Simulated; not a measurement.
# Ta(100) / 5 layers CaO / Ta(100) under bias, part 2 of 2

Aim: the current through Ta(100) / 5 layers CaO / Ta(100) against voltage, with the density solved under bias.

unnamed code; plane-wave DFT, PBE+D3(BJ), PAW files; relaxation of a short slab with its lowest layers held; PAW set soft_1 (the session's first sound run).

So far. Step 2 (Relaxing the junction's middle): The largest force component on a free atom ends at 0.0037 eV/Å, under the tolerance of 0.03, after 8 steps.

### 3. Under bias

Bulk layers are now laid under and over the relaxed middle, so that the leads repeat exactly. The density is solved on a 6×6 mesh with one point along the slab's normal, since vacuum closes the cell; the transmission takes a finer 18×18 mesh, because tunnelling weighs small parts of the zone. The current is taken at 300 K, and the energy step of 0.036 eV resolves that Fermi function; the density is filled with the wider smearing of 0.1 eV, which the coarser mesh needs. The outer part of each lead acts as a reservoir.

This step: plane-wave DFT, PBE, PAW files; density and current solved under bias between two reservoirs (Landauer), middle relaxed in a short slab, bulk layers laid on; PAW set soft_1.

System of this step: Ta(100) / 5 layers CaO / Ta(100). The cell holds 39 atoms: 29 Ta, 5 O and 5 Ca. Cell: a = 3.303 Å, b = 3.303 Å, c = 72.412 Å, α = 90.0°, β = 90.0°, γ = 90.0°. It derives from CaO and Ta. Regions: left lead, 15 atoms (15 Ta); barrier, 10 atoms (5 O and 5 Ca); right lead, 14 atoms (14 Ta). Vacuum lies along c.

The input, input.yaml:

```yaml
crystal:
  lattice:
    - [3.30256, 0.0, 0.0]
    - [0.0, 3.30256, 0.0]
    - [0.0, 0.0, 72.4116080549]
  atoms:
    - { symbol: Ta, position: [0.0, 0.0, 0.0966695836] }
    - { symbol: Ta, position: [0.5, 0.5, 0.1194736622] }
    - { symbol: Ta, position: [0.0, 0.0, 0.1422777408] }
    - { symbol: Ta, position: [0.5, 0.5, 0.1650818194] }
    - { symbol: Ta, position: [0.0, 0.0, 0.1878858979] }
    - { symbol: Ta, position: [0.5, 0.5, 0.2106899765] }
    - { symbol: Ta, position: [0.0, 0.0, 0.2334940551] }
    - { symbol: Ta, position: [0.5, 0.5, 0.2562981337] }
    - { symbol: Ta, position: [0.0, 0.0, 0.2791022122] }
    - { symbol: Ta, position: [0.5, 0.5, 0.3019062908] }
    - { symbol: Ta, position: [0.0, 0.0, 0.3247103694] }
    - { symbol: Ta, position: [0.5, 0.5, 0.347514448] }
    - { symbol: Ta, position: [0.0, 0.0, 0.3703185266] }
    - { symbol: Ta, position: [0.5, 0.5, 0.3930846704] }
    - { symbol: Ta, position: [0.0, 0.0, 0.4139834776] }
    - { symbol: O, position: [0.0, 0.0, 0.4441935177] }
    - { symbol: Ca, position: [0.5, 0.5, 0.4446544694] }
    - { symbol: O, position: [0.5, 0.5, 0.4779769197] }
    - { symbol: Ca, position: [0.0, 0.0, 0.4780318915] }
    - { symbol: O, position: [0.0, 0.0, 0.511336875] }
    - { symbol: Ca, position: [0.5, 0.5, 0.5113415164] }
    - { symbol: O, position: [0.5, 0.5, 0.544688469] }
    - { symbol: Ca, position: [0.0, 0.0, 0.5446548818] }
    - { symbol: O, position: [0.0, 0.0, 0.5784821977] }
    - { symbol: Ca, position: [0.5, 0.5, 0.5780277413] }
    - { symbol: Ta, position: [0.0, 0.0, 0.6086340499] }
    - { symbol: Ta, position: [0.5, 0.5, 0.6296814734] }
    - { symbol: Ta, position: [0.0, 0.0, 0.652485552] }
    - { symbol: Ta, position: [0.5, 0.5, 0.6752896306] }
    - { symbol: Ta, position: [0.0, 0.0, 0.6980937092] }
    - { symbol: Ta, position: [0.5, 0.5, 0.7208977878] }
    - { symbol: Ta, position: [0.0, 0.0, 0.7437018663] }
    - { symbol: Ta, position: [0.5, 0.5, 0.7665059449] }
    - { symbol: Ta, position: [0.0, 0.0, 0.7893100235] }
    - { symbol: Ta, position: [0.5, 0.5, 0.8121141021] }
    - { symbol: Ta, position: [0.0, 0.0, 0.8349181806] }
    - { symbol: Ta, position: [0.5, 0.5, 0.8577222592] }
    - { symbol: Ta, position: [0.0, 0.0, 0.8805263378] }
    - { symbol: Ta, position: [0.5, 0.5, 0.9033304164] }
kpoints:
  mp_grid: { grid: [6, 6, 1] }
hamiltonian:
  xc: pbe
  pseudopotentials: { kind: paw, paw: { folder: soft_1 } }
scf:
  occupations: { method: fermi_dirac, width: 0.1 }
  max_iter: 80
output:
  current_voltage:
    leads: [[5, 7], [32, 34]]
    bias: [0.25, 0.5, 1.0]
    kmesh: [18, 18]
    de: 0.036
    electrode_ends: [14, 25]
  write_potential: true
  write_density: true
  volumetric_format: npy
  elf: true
```

Started as:

```sh
$ dft run input.yaml --threads 4 --pin off --max-ram 15360MiB --backend cpu --events-out ev --progress --plain --runs-dir out
```

Numbers of over 12 decimals in the logs are rounded to 6 here.

What it wrote:

```text
[...]
Crystal: 39 atoms, lattice volume = 789.786 Å³
Basis set: ecut = 420 eV, 15595 PW (Γ)
Bands: 275, of which v1, the nominal top of the filled ones, is band 229 counted from 1 (228 counted from 0)
Symmetry: 8 space group operations
[...]
k-points: 10 of 36
[...]
SCF iter   1: F=—  HF=-300015.814123 eV  |F-HF|=—  |Δ(HF+E_count)|=         —  Δρ=7.45e-2  dr2=7.23e2  ethr=3.10e-3  ⟨swp⟩=14.1  Hψ=16313  notcnv=0  defer=25
[...]
SCF iter  16: F=-299996.679774 eV  HF=-299996.679774 eV  |F-HF|=4.09e-8  |Δ(HF+E_count)|=   9.00e-8  Δρ=1.83e-6  dr2=7.53e-8  ethr=2.19e-11  ⟨swp⟩=24.2  Hψ=14341  notcnv=0
SCF 1 converged in 16 iterations: F = -299996.679774 eV  dr2 = 7.53e-8
[...]
bias +0 V, iteration  1: dr2 4.55e-1 eV, mean Fermi level 13.6365 eV
bias +0 V, iteration  2: dr2 8.87e-3 eV, mean Fermi level 13.6341 eV
bias +0 V, iteration  3: dr2 1.05e-3 eV, mean Fermi level 13.6350 eV
bias +0 V, iteration  4: dr2 4.38e-4 eV, mean Fermi level 13.6350 eV
bias +0 V, iteration  5: dr2 2.47e-5 eV, mean Fermi level 13.6350 eV
bias +0 V, iteration  6: dr2 4.77e-6 eV, mean Fermi level 13.6350 eV
bias +0 V, iteration  7: dr2 3.69e-7 eV, mean Fermi level 13.6350 eV
bias +0 V, iteration  8: dr2 5.43e-8 eV, mean Fermi level 13.6351 eV
bias +0.25 V, iteration  1: dr2 4.54e2 eV, mean Fermi level 13.6390 eV
bias +0.25 V, iteration  2: dr2 1.39e2 eV, mean Fermi level 13.6330 eV
bias +0.25 V, iteration  3: dr2 1.44e-1 eV, mean Fermi level 13.6347 eV
bias +0.25 V, iteration  4: dr2 2.33e-3 eV, mean Fermi level 13.6336 eV
bias +0.25 V, iteration  5: dr2 1.93e-4 eV, mean Fermi level 13.6334 eV
bias +0.25 V, iteration  6: dr2 5.16e-5 eV, mean Fermi level 13.6333 eV
bias +0.25 V, iteration  7: dr2 4.51e-6 eV, mean Fermi level 13.6333 eV
bias +0.25 V, iteration  8: dr2 1.10e-6 eV, mean Fermi level 13.6333 eV
bias +0.25 V, iteration  9: dr2 6.18e-7 eV, mean Fermi level 13.6332 eV
bias +0.25 V, iteration 10: dr2 1.10e-7 eV, mean Fermi level 13.6332 eV
bias +0.25 V, iteration 11: dr2 1.25e-8 eV, mean Fermi level 13.6333 eV
bias +0.5 V, iteration  1: dr2 1.09e-2 eV, mean Fermi level 13.6315 eV
bias +0.5 V, iteration  2: dr2 1.74e-3 eV, mean Fermi level 13.6302 eV
bias +0.5 V, iteration  3: dr2 4.11e-4 eV, mean Fermi level 13.6297 eV
bias +0.5 V, iteration  4: dr2 2.62e-5 eV, mean Fermi level 13.6295 eV
bias +0.5 V, iteration  5: dr2 3.79e-6 eV, mean Fermi level 13.6294 eV
bias +0.5 V, iteration  6: dr2 1.69e-7 eV, mean Fermi level 13.6295 eV
bias +0.5 V, iteration  7: dr2 4.55e-8 eV, mean Fermi level 13.6295 eV
bias +1 V, iteration  1: dr2 1.02e-2 eV, mean Fermi level 13.6236 eV
bias +1 V, iteration  2: dr2 7.77e-4 eV, mean Fermi level 13.6216 eV
bias +1 V, iteration  3: dr2 3.99e-4 eV, mean Fermi level 13.6210 eV
bias +1 V, iteration  4: dr2 1.73e-5 eV, mean Fermi level 13.6205 eV
bias +1 V, iteration  5: dr2 7.19e-6 eV, mean Fermi level 13.6203 eV
bias +1 V, iteration  6: dr2 1.74e-6 eV, mean Fermi level 13.6203 eV
bias +1 V, iteration  7: dr2 4.59e-7 eV, mean Fermi level 13.6202 eV
bias +1 V, iteration  8: dr2 2.16e-7 eV, mean Fermi level 13.6202 eV
bias +1 V, iteration  9: dr2 8.32e-8 eV, mean Fermi level 13.6202 eV
transmission: 304 of 2970 steps passed
transmission: 594 of 2970 steps passed
[...]
transmission: 2970 of 2970 steps passed
[...]
SCF converged after 16 iterations
Free energy (F): -299996.679774 eV
[...]
Internal energy: -299995.368173 eV  (E = F + TS)
E sigma→0 (E₀):  -299996.023973 eV
Entropy (-TS):   -1.311601 eV (-33.631 meV/atom)
Fermi energy:    13.628787 eV
[...]
--- Band table (eV; the first three rows and the last of 10) ---
  k-point 0: bands = [... 225 lower, 14.3611, 14.3611, 14.3618, 14.3618, 14.3758, 14.3981, 14.3981, 14.4318, ... 42 higher]
  k-point 1: bands = [... 225 lower, 14.0243, 14.0369, 14.0656, 14.1988, 14.2132, 14.2626, 14.3597, 14.3734, ... 42 higher]
  k-point 2: bands = [... 225 lower, 13.7103, 13.7791, 13.8365, 13.8646, 13.8678, 13.8795, 13.8824, 13.9654, ... 42 higher]
  k-point 9: bands = [... 225 lower, 13.4978, 13.4978, 13.7911, 13.7911, 13.9255, 13.9255, 14.1654, 14.1654, ... 42 higher]
--- Current–voltage curve ---
  leads      : [5, 7] from 7.00 to 28.46 and [32, 34] from 45.60 to 65.41 Å, reservoirs outside 20.66 and 52.80
  electrodes : end at 29.98 and 44.07 Å
  density    : 422 bands, filled at a thermal energy of 1.000e-1 eV; current at 300 K
  bias (V)   current (A)   every other point   every other energy   edges, levels   drop (V)   electrons moved   misfit (meV)   iterations
        +0      0.0000e0            0.0000e0             0.0000e0        0.0000e0     +0.000            0.00e0           70.5   8
     +0.25     3.2053e-7           3.4145e-7            3.2186e-7      5.6742e-11     +0.249           2.10e-3           70.8   11
      +0.5     6.0071e-7           5.4259e-7            6.0127e-7      2.3948e-10     +0.498           4.30e-3           70.6   7
        +1     8.1732e-7           9.2674e-7            8.1720e-7      7.5401e-10     +0.997           8.61e-3           69.8   9
  At 0 V the conductance is 2.3599e-6 S, 2.1636e13 S/m².
```

Wall time 48 min (4 threads of Arm Neoverse V1, shared host); peak memory 7.8 GiB; 3 h of CPU time.

The column dr2 measures how far the density is from self-consistency, as an energy; F and HF (Harris–Foulkes) agree once it is small.

This run has no spin polarisation although its electron count is odd.

Numbers from this step:

```yaml
free_energy: -299996.6798 eV
energy_at_zero_smearing: -299996.0240 eV
fermi_energy: 13.63 eV
conductance_at_0_v: 2.16e13 S/m²
conductance_at_0_v_per_cell: 0.03046 G₀
current_at_0p25_v: 3.21e-7 A
voltage_drop_at_0p25_v: 0.2485 V
current_at_0p5_v: 6.01e-7 A
voltage_drop_at_0p5_v: 0.4977 V
current_at_1_v: 8.17e-7 A
voltage_drop_at_1_v: 0.9967 V
cell_area: 10.91 Å²
i_v_at_the_lowest_positive_bias_per_cell: 0.01655 G₀
```

Cell area 10.907 Å². Current through one cell, I against bias:

| bias (V) | current through one cell, I (μA) |
| --- | --- |
| 0.000 | 0 |
| 0.250 | 0.321 |
| 0.500 | 0.601 |
| 1.000 | 0.817 |

Curves for up to five of the biases; the window between the two Fermi levels is ±V/2. Table of transmission per spin, zone mean by energy, zero at the mean Fermi level; read off at these points:

| energy (eV) | 0 V | 0.25 V | 0.5 V | 1 V |
| --- | --- | --- | --- | --- |
| -0.792 | - | - | - | 4.6e-4 |
| -0.720 | - | - | - | 4.5e-4 |
| -0.648 | - | - | - | 3.9e-4 |
| -0.612 | - | - | - | 4.4e-4 |
| -0.540 | - | - | 9.5e-4 | 7.7e-4 |
| -0.468 | - | - | 0.00129 | 0.00190 |
| -0.396 | - | 0.00165 | 0.00170 | 0.00656 |
| -0.360 | - | 0.00191 | 0.00199 | 0.00904 |
| -0.288 | 0.00247 | 0.00260 | 0.00281 | 0.00306 |
| -0.216 | 0.00345 | 0.00371 | 0.00443 | 0.00476 |
| -0.144 | 0.00511 | 0.00721 | 0.0128 | 0.00569 |
| -0.108 | 0.00646 | 0.00768 | 0.00806 | 0.00673 |
| -0.036 | 0.0145 | 0.0157 | 0.0100 | 0.00897 |
| 0.000 | 0.0280 | 0.0162 | 0.0125 | 0.0102 |
| 0.036 | 0.0387 | 0.0168 | 0.0155 | 0.0117 |
| 0.108 | 0.0726 | 0.0245 | 0.0189 | 0.0143 |
| 0.144 | 0.0849 | 0.0316 | 0.0225 | 0.0159 |
| 0.216 | 0.0524 | 0.0449 | 0.0309 | 0.0188 |
| 0.288 | 0.0793 | 0.0505 | 0.0410 | 0.0179 |
| 0.360 | - | 0.0662 | 0.0488 | 0.0162 |
| 0.396 | - | 0.0755 | 0.0533 | 0.0150 |
| 0.468 | - | - | 0.0550 | 0.0148 |
| 0.540 | - | - | 0.0483 | 0.0158 |
| 0.612 | - | - | - | 0.0167 |
| 0.648 | - | - | - | 0.0173 |
| 0.720 | - | - | - | 0.0164 |
| 0.792 | - | - | - | 0.0177 |

The open channels of the leads at 0 V, zone mean by energy, zero at the Fermi level:

| energy (eV) | channels left | channels right |
| --- | --- | --- |
| -0.288 | 3.11 | 3.16 |
| -0.252 | 3.03 | 2.97 |
| -0.216 | 2.91 | 2.91 |
| -0.180 | 2.94 | 2.86 |
| -0.144 | 2.87 | 2.81 |
| -0.108 | 2.70 | 2.70 |
| -0.072 | 2.65 | 2.65 |
| -0.036 | 2.58 | 2.55 |
| 0.000 | 2.53 | 2.52 |
| 0.036 | 2.52 | 2.48 |
| 0.072 | 2.47 | 2.40 |
| 0.108 | 2.39 | 2.37 |
| 0.144 | 2.32 | 2.27 |
| 0.180 | 2.22 | 2.22 |
| 0.216 | 2.12 | 2.12 |
| 0.252 | 2.12 | 2.12 |
| 0.288 | 2.07 | 2.02 |

Hartree potential energy less that at 0 V, planar mean against z:

| z (Å) | 0.25 V (eV) | 0.5 V (eV) | 1 V (eV) |
| --- | --- | --- | --- |
| 0.0 | -0.00274 | -0.00632 | -0.0124 |
| 2.5 | 0.0641 | 0.127 | 0.253 |
| 5.0 | 0.121 | 0.240 | 0.477 |
| 7.5 | 0.123 | 0.244 | 0.485 |
| 10.0 | 0.123 | 0.244 | 0.485 |
| 12.5 | 0.123 | 0.244 | 0.485 |
| 15.0 | 0.123 | 0.244 | 0.485 |
| 17.5 | 0.122 | 0.243 | 0.483 |
| 20.0 | 0.122 | 0.243 | 0.483 |
| 22.5 | 0.122 | 0.243 | 0.484 |
| 25.0 | 0.123 | 0.243 | 0.483 |
| 27.5 | 0.122 | 0.243 | 0.484 |
| 30.0 | 0.125 | 0.249 | 0.495 |
| 32.5 | 0.109 | 0.227 | 0.460 |
| 35.0 | 0.0499 | 0.119 | 0.266 |
| 37.5 | -0.0200 | -0.0212 | -0.0112 |
| 40.0 | -0.0822 | -0.157 | -0.299 |
| 42.5 | -0.121 | -0.249 | -0.505 |
| 45.0 | -0.126 | -0.254 | -0.513 |
| 47.5 | -0.125 | -0.254 | -0.513 |
| 50.0 | -0.126 | -0.255 | -0.514 |
| 52.5 | -0.126 | -0.255 | -0.514 |
| 55.0 | -0.127 | -0.255 | -0.514 |
| 57.5 | -0.126 | -0.255 | -0.513 |
| 60.0 | -0.127 | -0.255 | -0.515 |
| 62.5 | -0.127 | -0.255 | -0.515 |
| 65.0 | -0.127 | -0.255 | -0.515 |
| 67.5 | -0.125 | -0.251 | -0.502 |
| 70.0 | -0.0672 | -0.135 | -0.269 |

Valence density in the ca plane at fractional y = 0.000, with atoms of Ta and O and Ca within 0.2 Å of it. It is the smooth field of the valence electrons, not physical close to the nuclei.

Ten even steps from '0' (0.0 e/Å³) to '9' (7.5 e/Å³), each cell a mean:
```
51002672001476200147410255520000355510000255
10000110000122000012100023210000133200000123
00000000000000000000000000000000000000000000
00000000000000000000000000000000000000000000
00000000000000000000000000000000000000000000
00000000000000000000000000000000000000000000
00000000000011000000000011100000011100000011
31001341000354100024200145410000255310000145
62002893001587300169610255520000355520000354
```
Columns run along c (16.0 Å, from fractional 0.48 to 0.70 of the cell), rows up along a (3.3 Å). Atoms in or near the plane, at fractional coordinates: O at (0.51, 0.00), Ca at (0.54, 0.00), O at (0.58, 0.00), Ta at (0.61, 0.00), Ta at (0.65, 0.00), Ta at (0.70, 0.00).

Electrostatic potential energy in the ca plane at fractional y = 0.000, with atoms of Ta and O and Ca within 0.2 Å of it. With pseudopotentials it is smooth inside the atoms' cores, unlike the true potential.

Values in eV, 5 rows by 16 columns, each cell a mean:
```
-10   5  -9   8 -33  -3   1  -7 -10 -34   8   0 -36   2  10 -32
  9  14  14  12   5  10  14  13   9   4  14  12   3  13  14   5
 13  13  13  13  12  13  13  13  14  14  15  15  14  15  15  14
  5  13  11  11  -3   8  12  11   4  -6  13  10  -7  10  13  -5
-16   0 -18   6 -42  -7  -5 -15 -15 -42   6  -4 -44  -1   8 -39
```
Columns run along c (16.0 Å, from fractional 0.48 to 0.70 of the cell; values clipped at the 3rd and 97th percentile), rows up along a (3.3 Å). Atoms in or near the plane, at fractional coordinates: O at (0.51, 0.00), Ca at (0.54, 0.00), O at (0.58, 0.00), Ta at (0.61, 0.00), Ta at (0.65, 0.00), Ta at (0.70, 0.00).

ELF in the ca plane at fractional y = 0.000, with atoms of Ta and O and Ca within 0.2 Å of it. It is the smooth field of the valence electrons, not physical close to the nuclei.

Ten even steps from '0' (0.03) to '9' (0.84), each cell a mean:
```
97159779716999932887882674762432764851432674
84048999502899612799961378733552477633552477
20025665300132100466521123335664222235654222
00001111000000000011112333465555433455555532
00000000000000000000002445665445544565455543
00012343100000000233211222345555322245555321
62037887401576301688741245424653245424653245
96159999614999822898971587852542687842542587
98159659717999932984782661672332741761332750
```
Columns run along c (16.0 Å, from fractional 0.48 to 0.70 of the cell), rows up along a (3.3 Å). Atoms in or near the plane, at fractional coordinates: O at (0.51, 0.00), Ca at (0.54, 0.00), O at (0.58, 0.00), Ta at (0.61, 0.00), Ta at (0.65, 0.00), Ta at (0.70, 0.00).

The biased cycles converged, and the potential of a lead differs from one period to the next by at most 71 meV, more than the few hundredths of an eV wanted.

By hand: at 1 V the transmission averages 0.0105 per spin between −V/2 and V/2, so I ≈ G0 T V = 7.748×10⁻⁵ S × 0.0105 × 1 V = 8.2e-7 A, against 8.2e-7 A from the program's sum.

### 4. Differences of the sweep

This step: plane-wave DFT, PBE, PAW files; density and current solved under bias between two reservoirs (Landauer), differences of the sweep; PAW set soft_1.

dI/dV by differences against bias:

| bias (V) | dI/dV by differences (G0 a cell) |
| --- | --- |
| 0.125 | 0.0165 |
| 0.375 | 0.0145 |
| 0.750 | 0.00559 |

### 5. What came out

* conductance at 0 V: 2.2e13 S/m²
* current density at 0.25 V: 2.94e12 A/m²
* current density at 0.5 V: 5.51e12 A/m²
* current density at 1 V: 7.49e12 A/m²
* voltage drop at 1 V: 0.997 V

What this shows: The junction passes 7.5e12 A/m² at 1 V and has a conductance of 2.2e13 S/m² at 0 V. With 0.030 G0 per surface cell the junction is in the tunnelling regime. 99.7 % of the bias falls between the cuts in the two leads at 1 V, the rest at the reservoirs. I/V changes by a factor of 0.64 from 0.25 to 1 V: the curve is sublinear. The conductance at 0 V is 1.8 times I/V at 0.25 V: the 0 V transmission averaged over ±0.125 eV is 0.032; the step from there to 0.017 is the change of the transmission under bias. The leads' potential fails to repeat by up to 71 meV, more than the few hundredths of an eV wanted. On every other k-point the current differs by up to 13 % (at 1 V), so the mesh isn't converged. A semilocal functional makes the barrier's gap too small, which is expected to leave the current too high. Spin-orbit coupling is left out, which matters for Ta. The CaO is strained by -2.9 % in plane.

[Logs are printed without paths, hosts, clocks, repeated set-up lines and the standing remarks that a program may print on its own settings, such as how far it seeks lower states.]

[Hosts, paths, dates, database ids (printed as entryN), source tags and the programs' standing remarks are cut or masked in the printed files.]
